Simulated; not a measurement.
## Al chain started as a dimerised line: one chain at several levels of theory

Wanted: the relaxed geometry and the open channels of the Al chain started as a dimerised line, by several methods.

Method: DFT PBE, plane waves, PAW; relaxation of a chain's period, in the first sound run; inputs show where later runs differ.

**1. Starting point**

The cell holds 2 atoms: 2 Al. Its edges and angles: a = 7.500 Å, b = 7.500 Å, c = 4.598 Å, α = 90.0°, β = 90.0°, γ = 90.0°. Vacuum lies along a and b. The structure's axis is c.

**2. Relaxing the period, level PBE, cutoff 420 eV**

Band widths follow the bond lengths, so the chain is relaxed first. The atoms and the third cell vector are free; the box across stays fixed as vacuum. Moments are seeded so that a magnetic state can form if it lies lower. A Fermi-Dirac smearing is set since the result may be a metal. The pressure printed is a third of the stress's trace over the whole box, vacuum included; only the stress along the axis is relaxed.

File input.yaml:

```yaml
crystal:
  lattice:
    - [7.5, 0.0, 0.0]
    - [0.0, 7.5, 0.0]
    - [0.0, 0.0, 4.598]
  atoms:
    - { symbol: Al, position: [0.5, 0.5, 0.0], spin: 0.5 }
    - { symbol: Al, position: [0.5, 0.5, 0.45], spin: 0.5 }
magnetization:
  spin_polarized: true
kpoints:
  mp_grid: { grid: [1, 1, 18] }
scf:
  occupations: { method: fermi_dirac, width: 0.05 }
hamiltonian:
  xc: pbe
relax:
  cell: { fix: [a, b, alpha, beta, gamma] }
  max_steps: 60
```

On the command line:

```console
$ dft run input.yaml --threads 4 --pin off --max-ram 8192MiB --backend cpu --events-out ev --progress --plain --runs-dir out
```

Numbers of over 12 decimals in the logs are rounded to 6 here.

The log of the run:

```text
Engine: dft, aarch64-unknown-linux-gnu
Pseudopotentials: kind: paw
Pseudopotential: Al, paw, valence charge 3, recommended cutoff 420 eV (normal), Al.paw
Functional definition: PBE
  parameter kappa = 0.804
  parameter beta = 0.066725
  exchange = pbe_x(kappa = kappa, mu = beta*pi^2/3)
  correlation = pbe_c(beta = beta)
Crystal: 2 atoms, lattice volume = 258.637 Å³
Basis set: ecut = 420 eV, 5111 PW (Γ), exchange–correlation on 108×108×64 points (8 copies of the dense FFT grid, shifted against one another)
Bands: 8, of which v1, the nominal top of the filled ones, is band 3 counted from 1 (2 counted from 0)
Symmetry: 16 space group operations
Space group: P4/mmm (ITA 123), of the structure as read, at distance tolerance 6.4e-5 Å
Magnetic group: BNS 123.339 (UNI 999), of the structure as read, at distance tolerance 6.4e-5 Å
k-points: 10 of 18
Non-local potential: Al, projectors of the file, l = 0: 2, l = 1: 2, l = 2: 1
PAW form: soft (Blöchl's): semilocal exchange-correlation on the pseudo side does not see the compensation charge
PAW one-centre angular grid: Al, 110 points (default); XC on 64 Gauss nodes
Initial density: superposition of atomic densities (neutral atoms: chi_scale 0, normalization atom)
Starting moments: Σ|m| = 1 μB on 2 of 2 sites
Initial wavefunctions: pseudopotential atomic-orbital guess
Functional: x = pbe(κ = 0.804, μ = 0.219515), c = pbe(β = 0.066725)
SCF iter   1: F=—  HF=-1070.748082 eV  |F-HF|=—  |Δ(HF+E_count)|=         —  Δρ=1.04e-2 (↑8.51e-3 ↓1.04e-2)  dr2=1.33e0  dr2_m=1.18e-2  M=0.675 μB ∫|m|=0.675 μB  β_m=0.30  ethr=3.10e-3  ⟨swp⟩=7.3  Hψ=1696  notcnv=0
preconditioner: auto → LDOS  [metal: Δε(μ)=0.123 eV  Ē_g=5.906 eV  σ=0.050 eV  W_gap=0.44  n_scr=10 (ndim 8)  ℏωp=5.4 eV  f_vac=0.384  D(μ)=3.40/eV (n_scr^D=10)]
spin=Collinear: LDOS preconditioning applied to the charge; magnetization (m = ρ↑ − ρ↓) channel mixes plain (no charge-response kernel on spin).
SCF iter   2: F=—  HF=-1070.530876 eV  |F-HF|=—  |Δ(HF+E_count)|=   2.17e-1  Δρ=7.20e-3 (↑5.52e-3 ↓7.20e-3)  dr2=6.59e-1  dr2_m=7.53e-3  M=0.612 μB ∫|m|=0.612 μB  β_m=0.30  ethr=3.10e-3  ⟨swp⟩=2.5  Hψ=408  notcnv=0
SCF iter   3: F=—  HF=-1070.292059 eV  |F-HF|=—  |Δ(HF+E_count)|=   2.39e-1  Δρ=2.37e-3 (↑2.37e-3 ↓2.12e-3)  dr2=3.96e-2  dr2_m=5.19e-3  M=0.527 μB ∫|m|=0.528 μB  β_m=0.30  ethr=3.10e-3  ⟨swp⟩=3.0  Hψ=360  notcnv=0
SCF iter   4: F=—  HF=-1070.314365 eV  |F-HF|=—  |Δ(HF+E_count)|=   2.23e-2  Δρ=1.68e-3 (↑1.05e-3 ↓1.68e-3)  dr2=2.36e-2  dr2_m=2.92e-3  M=0.499 μB ∫|m|=0.502 μB  β_m=0.30  ethr=6.59e-4  ⟨swp⟩=2.3  Hψ=369  notcnv=0
SCF iter   5: F=—  HF=-1070.317265 eV  |F-HF|=—  |Δ(HF+E_count)|=   2.90e-3  Δρ=9.96e-4 (↑9.19e-4 ↓9.96e-4)  dr2=3.04e-3  dr2_m=1.85e-3  M=0.469 μB ∫|m|=0.473 μB  β_m=0.30  ethr=3.93e-4  ⟨swp⟩=3.1  Hψ=308  notcnv=0
SCF iter   6: F=—  HF=-1070.319331 eV  |F-HF|=—  |Δ(HF+E_count)|=   2.07e-3  Δρ=7.65e-4 (↑6.76e-4 ↓7.65e-4)  dr2=2.84e-4  dr2_m=1.21e-3  M=0.443 μB ∫|m|=0.448 μB  β_m=0.30  ethr=5.06e-5  ⟨swp⟩=2.7  Hψ=252  notcnv=0
SCF iter   7: F=—  HF=-1070.320691 eV  |F-HF|=—  |Δ(HF+E_count)|=   1.36e-3  Δρ=5.94e-4 (↑5.80e-4 ↓5.94e-4)  dr2=8.12e-5  dr2_m=7.95e-4  M=0.422 μB ∫|m|=0.427 μB  β_m=0.30  ethr=4.73e-6  ⟨swp⟩=1.8  Hψ=217  notcnv=0
Mixer restart at iter 7: flushing history
spin-set hold released at iteration 7 (site moments contracting): the magnetisation degrees of freedom join the quasi-Newton model from the next iteration; the mixer history was flushed
SCF iter   8: F=—  HF=-1070.321705 eV  |F-HF|=—  |Δ(HF+E_count)|=   1.01e-3  Δρ=4.85e-4 (↑4.80e-4 ↓4.85e-4)  dr2=4.26e-5  dr2_m=5.39e-4  M=0.403 μB ∫|m|=0.409 μB  β_m=0.52  ethr=1.35e-6  ⟨swp⟩=2.0  Hψ=216  notcnv=0
SCF iter   9: F=—  HF=-1070.324341 eV  |F-HF|=—  |Δ(HF+E_count)|=   2.64e-3  Δρ=2.29e-4 (↑2.29e-4 ↓2.22e-4)  dr2=2.74e-6  dr2_m=1.20e-4  M=0.318 μB ∫|m|=0.325 μB  β_m=0.79  ethr=7.09e-7  ⟨swp⟩=2.0  Hψ=300  notcnv=0
SCF iter  10: F=—  HF=-1070.326773 eV  |F-HF|=—  |Δ(HF+E_count)|=   2.43e-3  Δρ=1.46e-4 (↑1.46e-4 ↓1.42e-4)  dr2=3.95e-6  dr2_m=4.81e-5  M=0.170 μB ∫|m|=0.176 μB  β_m=0.38  ethr=4.56e-8  ⟨swp⟩=4.1  Hψ=345  notcnv=0
SCF iter  11: F=—  HF=-1070.328009 eV  |F-HF|=—  |Δ(HF+E_count)|=   1.24e-3  Δρ=6.83e-5 (↑6.48e-5 ↓6.83e-5)  dr2=2.17e-6  dr2_m=1.02e-5  M=0.057 μB ∫|m|=0.060 μB  β_m=0.77  ethr=4.56e-8  ⟨swp⟩=3.9  Hψ=334  notcnv=0
SCF iter  12: F=—  HF=-1070.328212 eV  |F-HF|=—  |Δ(HF+E_count)|=   2.03e-4  Δρ=6.57e-6 (↑5.69e-6 ↓6.57e-6)  dr2=3.95e-7  dr2_m=4.12e-8  M=-0.002 μB ∫|m|=0.002 μB  β_m=0.89  ethr=3.61e-8  ⟨swp⟩=3.2  Hψ=306  notcnv=0
SCF iter  13: F=—  HF=-1070.328211 eV  |F-HF|=—  |Δ(HF+E_count)|=   6.31e-7  Δρ=5.20e-6 (↑4.54e-6 ↓5.20e-6)  dr2=1.63e-8  dr2_m=5.44e-8  M=0.004 μB ∫|m|=0.004 μB  β_m=0.94  ethr=1.67e-9  ⟨swp⟩=2.1  Hψ=593  notcnv=0
SCF iter  14: F=—  HF=-1070.328212 eV  |F-HF|=—  |Δ(HF+E_count)|=   8.20e-7  Δρ=2.79e-6 (↑2.79e-6 ↓2.16e-6)  dr2=1.85e-8  dr2_m=1.36e-8  M=-0.002 μB ∫|m|=0.002 μB  β_m=0.97  ethr=2.72e-10  ⟨swp⟩=5.0  Hψ=495  notcnv=0
SCF iter  15: F=—  HF=-1070.328212 eV  |F-HF|=—  |Δ(HF+E_count)|=   2.30e-7  Δρ=6.01e-7 (↑5.88e-7 ↓6.01e-7)  dr2=1.74e-9  dr2_m=6.09e-10  M=0.000 μB ∫|m|=0.000 μB  β_m=0.84  ethr=2.72e-10  ⟨swp⟩=4.6  Hψ=445  notcnv=0
SCF iter  16: F=—  HF=-1070.328212 eV  |F-HF|=—  |Δ(HF+E_count)|=   9.82e-9  Δρ=1.74e-7 (↑1.50e-7 ↓1.74e-7)  dr2=1.23e-10  dr2_m=4.70e-11  M=0.000 μB ∫|m|=0.000 μB  β_m=0.92  ethr=2.89e-11  ⟨swp⟩=3.1  Hψ=366  notcnv=0
SCF iter  17: F=-1070.328212 eV  HF=-1070.328212 eV  |F-HF|=2.27e-13  |Δ(HF+E_count)|=  8.56e-10  Δρ=2.36e-8 (↑1.50e-8 ↓2.36e-8)  dr2=4.91e-12  dr2_m=4.34e-13  M=0.000 μB ∫|m|=0.000 μB  ethr=2.06e-12  ⟨swp⟩=3.0  Hψ=364  notcnv=0
WARN: the starting moments were not kept: the SCF closed with an absolute magnetisation of 1.1e-5 μB, where they sum to 1 μB in size (2 sites). That is at most 0.1 of that sum. Measured as dr2_m measures the in/out step, that magnetisation stands 5.3e-12 eV from none, at or under the dr2_threshold of 1.0e-7 eV: it is no larger than a step whose dr2_m would equal this threshold. The system may hold no moment; this SCF [...]
SCF 1 converged in 17 iterations: F = -1070.328212 eV  dr2 = 4.91e-12
  greatest PAW one-centre occupation: 0.511 electrons in one spin orbital (limit 2), on the Al atom at site 1 (counted from 0), in its partial waves of l = 0
[...]
SCF iter   6: F=-1071.125617 eV  HF=-1071.125617 eV  |F-HF|=5.15e-8  |Δ(HF+E_count)|=   3.16e-7  Δρ=2.30e-6 (↑2.18e-6 ↓2.30e-6)  dr2=6.00e-9  dr2_m=1.18e-8  M=-0.002 μB ∫|m|=0.002 μB  β_m=0.95  ethr=7.22e-11  ⟨swp⟩=1.1  Hψ=532  notcnv=0
iter 7 did not close the SCF: its close was put off for a magnetic moment that had not settled (scf_convergence_deferred on its scf_iter line)
SCF iter   7: F=-1071.125617 eV  HF=-1071.125617 eV  |F-HF|=1.21e-8  |Δ(HF+E_count)|=   1.60e-7  Δρ=1.32e-6 (↑1.15e-6 ↓1.32e-6)  dr2=4.87e-9  dr2_m=3.36e-9  M=-0.001 μB ∫|m|=0.001 μB  β_m=0.94  ethr=7.22e-11  ⟨swp⟩=1.1  Hψ=534  notcnv=0
iter 8 did not close the SCF: its close was put off for a magnetic moment that had not settled (scf_convergence_deferred on its scf_iter line)
SCF iter   8: F=-1071.125617 eV  HF=-1071.125617 eV  |F-HF|=1.52e-9  |Δ(HF+E_count)|=   5.22e-8  Δρ=4.48e-7 (↑4.48e-7 ↓3.73e-7)  dr2=1.77e-10  dr2_m=4.01e-10  M=-0.000 μB ∫|m|=0.000 μB  β_m=0.97  ethr=7.22e-11  ⟨swp⟩=1.1  Hψ=528  notcnv=0
SCF iter   9: F=-1071.125617 eV  HF=-1071.125617 eV  |F-HF|=1.14e-12  |Δ(HF+E_count)|=   5.16e-9  Δρ=4.50e-8 (↑4.50e-8 ↓1.50e-8)  dr2=9.75e-12  dr2_m=9.56e-13  M=-0.000 μB ∫|m|=0.000 μB  ethr=2.95e-12  ⟨swp⟩=1.0  Hψ=532  notcnv=0
the starting moments were not kept: the SCF closed with an absolute magnetisation of 2.8e-6 μB, where they sum to 1 μB in size (2 sites). That is at most 0.1 of that sum. Measured as dr2_m measures the in/out step, that magnetisation stands 4.0e-13 eV from none, at or under the dr2_threshold of 2.0e-7 eV: it is no larger than a step whose dr2_m would equal this threshold.
SCF 3 converged in 9 iterations: F = -1071.125617 eV  dr2 = 9.75e-12
  greatest PAW one-centre occupation: 0.488 electrons in one spin orbital (limit 2), on the Al atom at site 1 (counted from 0), in its partial waves of l = 0
relax step   3: F+E_penalty+E_count = -1071.12561677 eV  Δ(F+E_penalty+E_count) = -3.030e-2 eV  max|allowed force component| = 1.252e-1 eV/Å  Δτ_max = 0.0012 Å  P = +0.394 GPa  Ω = 268.549 Å³  energy of the carried Pulay correction = -4.820e-4 eV  fix = [a, b, alpha, beta, gamma]  reactions: a +0.203, b +0.203 GPa  (9 SCF iters, dr2 threshold 2.00e-7 eV, accepted)
[...]
relax step   4: F+E_penalty+E_count = -1071.13355825 eV  Δ(F+E_penalty+E_count) = -7.941e-3 eV  max|allowed force component| = 2.155e-4 eV/Å  Δτ_max = 0.0033 Å  P = +0.131 GPa  Ω = 271.830 Å³  energy of the carried Pulay correction = -6.376e-4 eV  fix = [a, b, alpha, beta, gamma]  reactions: a +0.202, b +0.202 GPa  (9 SCF iters, dr2 threshold 2.00e-7 eV, accepted)
Basis set: ecut = 420 eV, 5281 PW (Γ), exchange–correlation on 108×108×72 points (8 copies of the dense FFT grid, shifted against one another)
Initial wavefunctions: pseudopotential atomic-orbital guess (no wavefunctions were taken with the density)
iter 1 solved again at ethr=3.91e-7 eV; its pass at ethr=3.10e-3 eV (dr2=2.34e-5 eV) is discarded
SCF iter   1: F=—  HF=-1071.134700 eV  |F-HF|=—  |Δ(HF+E_count)|=         —  Δρ=1.50e-5 (↑1.50e-5 ↓1.50e-5)  dr2=2.32e-7  dr2_m=8.93e-13  M=0.000 μB ∫|m|=0.000 μB  β_m=0.30  ethr=3.91e-7  ⟨swp⟩=3.3  Hψ=2030  notcnv=0
preconditioner: auto → none  [insulator: Δε(μ)=0.167 eV  Ē_g=5.571 eV  σ=0.050 eV  W_gap=0.68  n_scr=10 (ndim 8)  ℏωp=5.5 eV  f_vac=0.476  D(μ)=2.55/eV (n_scr^D=10)  ε∞_Penn≈2.0]
SCF iter   2: F=—  HF=-1071.134694 eV  |F-HF|=—  |Δ(HF+E_count)|=   5.37e-6  Δρ=1.06e-5 (↑1.06e-5 ↓1.06e-5)  dr2=1.11e-7  dr2_m=5.88e-13  M=0.000 μB ∫|m|=0.000 μB  β_m=0.63  ethr=3.87e-9  ⟨swp⟩=2.0  Hψ=224  notcnv=0
SCF iter   3: F=—  HF=-1071.134707 eV  |F-HF|=—  |Δ(HF+E_count)|=   1.31e-5  Δρ=5.04e-7 (↑5.04e-7 ↓5.03e-7)  dr2=8.22e-10  dr2_m=4.67e-14  M=0.000 μB ∫|m|=0.000 μB  β_m=0.74  ethr=1.86e-9  ⟨swp⟩=2.0  Hψ=228  notcnv=0
SCF iter   4: F=—  HF=-1071.134705 eV  |F-HF|=—  |Δ(HF+E_count)|=   2.12e-6  Δρ=6.58e-8 (↑6.45e-8 ↓6.58e-8)  dr2=1.35e-10  dr2_m=2.01e-14  M=0.000 μB ∫|m|=0.000 μB  β_m=0.64  ethr=1.37e-11  ⟨swp⟩=3.1  Hψ=276  notcnv=0
SCF iter   5: F=-1071.134705 eV  HF=-1071.134705 eV  |F-HF|=5.48e-11  |Δ(HF+E_count)|=  6.03e-11  Δρ=2.04e-8 (↑1.88e-8 ↓2.04e-8)  dr2=9.72e-12  dr2_m=1.56e-14  M=0.000 μB ∫|m|=0.000 μB  ethr=1.00e-12  ⟨swp⟩=4.3  Hψ=653  notcnv=0
the starting moments were not kept: the SCF closed with an absolute magnetisation of 2.1e-6 μB, where they sum to 1 μB in size (2 sites). That is at most 0.1 of that sum. Measured as dr2_m measures the in/out step, that magnetisation stands 1.5e-13 eV from none, at or under the dr2_threshold of 2.0e-11 eV: it is no larger than a step whose dr2_m would equal this threshold.
SCF 5 converged in 5 iterations: F = -1071.134705 eV  dr2 = 9.72e-12
relax step   5: F+E_penalty+E_count = -1071.13470534 eV  Δ(F+E_penalty+E_count) = -1.147e-3 eV  max|allowed force component| = 2.161e-4 eV/Å  Δτ_max = 0.0000 Å  P = +0.138 GPa  Ω = 271.830 Å³  fix = [a, b, alpha, beta, gamma]  reactions: a +0.206, b +0.206 GPa  stress off target by 1.58e-3 GPa on what of the cell is left free  SCF on the basis re-selected at this cell (its energy is not comparable with the rows above)  (5 SCF iters)
basis re-selected at this cell: Δ(F+E_penalty+E_count) = -1.147e-3 eV, ΔP = +0.006 GPa vs the last step (what re-selecting the basis moved, of the pressure what is left beyond the Pulay correction that the steps carried, after the strain that the cell walked since its last selection, with what the two solves' SCF thresholds leave and, on support functions, any second-order correction that the steps lacked; it is no measure of the basis error at this ecutwfc). The dense FFT grid was sized anew with the basis: this SCF ran on 54×54×36 points, the steps before it on 54×54×32, so part of this shift can come from that change (see relax.cell in the input reference). [rest of the remark cut]
SCF converged after 5 iterations
Magnetization: 0.0000 μB (3.0000 up, 3.0000 down)
Absolute magnetization: 0.0000 μB (∫|ρ↑−ρ↓|, with the PAW one-centre terms)
Spin contamination: 0.0000 ħ² per cell (⟨S²⟩ above its minimum at these occupations)
Per-site moments (μB) at R_I (Å): [(1.6568196534276768e-7, 0.996704), (1.6568196534028402e-7, 0.996704)]
Free energy (F): -1071.134705 eV
Harris-Foulkes:  -1071.134705 eV  (|F-HF|=5.48e-11)
Internal energy: -1071.112666 eV  (E = F + TS)
E sigma→0 (E₀):  -1071.123686 eV
Entropy (-TS):   -0.022040 eV (-11.020 meV/atom)
Fermi energy:    -2.516825 eV
--- Per-component energies (eV) ---
  E_band       = -33.410317
  E_kinetic    = 38.424588
  E_local      = -147.050925  (includes V_loc(G=0)·N_el)
  E_nonlocal   = 22.388524
  E_hartree    = 55.151313
  E_xc         = -73.618848
  E_vxc        = -49.920774  (∫ρ·V_xc dr)
  E_paw        = -934.892935  (= ΣΔE_a)
  E_vpaw       = -7.554313  (= ΣTr[D̂ρ^β])
  E_aug_tail   = -0.000004  (compensation charges beyond the density's cutoff)
  E_ewald      = -31.514380
  E_smearing   = -0.022040  (= −TS)
  E_closure    = -0.000000  (closes the sum)
  Σ components = -1071.134705   (vs F -1071.134705, Δ=0.00e0)
--- Forces (eV/Å), atoms counted from 1 ---
  atom   1  Al     0.00000000     0.00000000     0.00021613
  atom   2  Al     0.00000000     0.00000000    -0.00021613
  max |Σ_I F_I| component: 2.71e-20 eV/Å
--- Stress (GPa, compression-positive) ---
        0.205501       0.000000       0.000000
        0.000000       0.205501       0.000000
        0.000000       0.000000       0.001580
  P = ⅓ Tr σ = 0.1375 GPa (1.375 kbar)
--- Relaxed structure (4 steps of the walk, 4 accepted, 1 SCFs on fresh bases) ---
  F+E_penalty+E_count = -1071.13470534 eV   max|allowed force component| = 2.161e-4 eV/Å   (the final SCF, on the basis selected at the relaxed cell)
  cell:  # Å, volume = 271.8299 Å³
    - [7.5, 0.0, 0.0]
    - [0.0, 7.5, 0.0]
    - [0.0, 0.0, 4.832532]
  atoms:
    - { symbol: Al, position: [0.5, 0.5, -0.025001] }
    - { symbol: Al, position: [0.5, 0.5, 0.475001] }
```

Run time: 13 s. Hardware: 4 threads of Arm Neoverse V2, shared host; peak memory 0.44 GiB; 24 s of CPU time.

The steps of the relaxation:

| step | energy less that of the first step (eV) | largest force component (eV/Å) | pressure (GPa) | volume (Å³) |
| --- | --- | --- | --- | --- |
| 1 | 0.0000 | 5.9920 | 2.09 | 258.64 |
| 2 | -0.7671 | 0.1881 | 0.73 | 264.76 |
| 3 | -0.7974 | 0.1252 | 0.39 | 268.55 |
| 4 | -0.8053 | 0.0002 | 0.13 | 271.83 |
| 5* | -0.8065 | 0.0002 | 0.14 | 271.83 |

Relaxation steps marked * repeat the geometry before them on a plane-wave basis chosen anew for their cell, so energy and pressure can jump there.

The run keeps the 16 symmetry operations that it works with, so distortions that break them were not tested.

| cell as run | before | after | change |
| --- | --- | --- | --- |
| c (Å) | 4.598 | 4.833 | +5.1 % |

The atoms that moved most (Å, along periodic axes as changes of fractional coordinates times the final cell, across vacuum about the mean position):

| atom | dx | dy | dz | length |
| --- | --- | --- | --- | --- |
| Al1 | 0.000 | 0.000 | -0.121 | 0.121 |
| Al2 | 0.000 | 0.000 | 0.121 | 0.121 |

The relaxed structure:

```cif
data_structure
_symmetry_space_group_name_H-M 'P 1'
_symmetry_Int_Tables_number 1
_cell_length_a 7.5000
_cell_length_b 7.5000
_cell_length_c 4.8325
_cell_angle_alpha 90.000
_cell_angle_beta 90.000
_cell_angle_gamma 90.000
_cell_volume 271.83
loop_
_atom_site_label
_atom_site_type_symbol
_atom_site_fract_x
_atom_site_fract_y
_atom_site_fract_z
_atom_site_occupancy
Al1 Al 0.50000 0.50000 0.97500 1
Al2 Al 0.50000 0.50000 0.47500 1
```

This step gave:

```
energy at zero smearing    : -1071.1237 eV
cell length along the wire : 4.833 Å
```

The cell's length comes to 4.833 Å with no moment. The two atoms stand evenly on a line, so the true period is half of it.

(Continued in part 2 of 4.)

[Logs are printed without paths, hosts, clocks, repeated set-up lines and the standing remarks that a program may print on its own settings, such as how far it seeks lower states.]

[Hosts, paths, dates, database ids (printed as entryN), source tags and the programs' standing remarks are cut or masked in the printed files.]
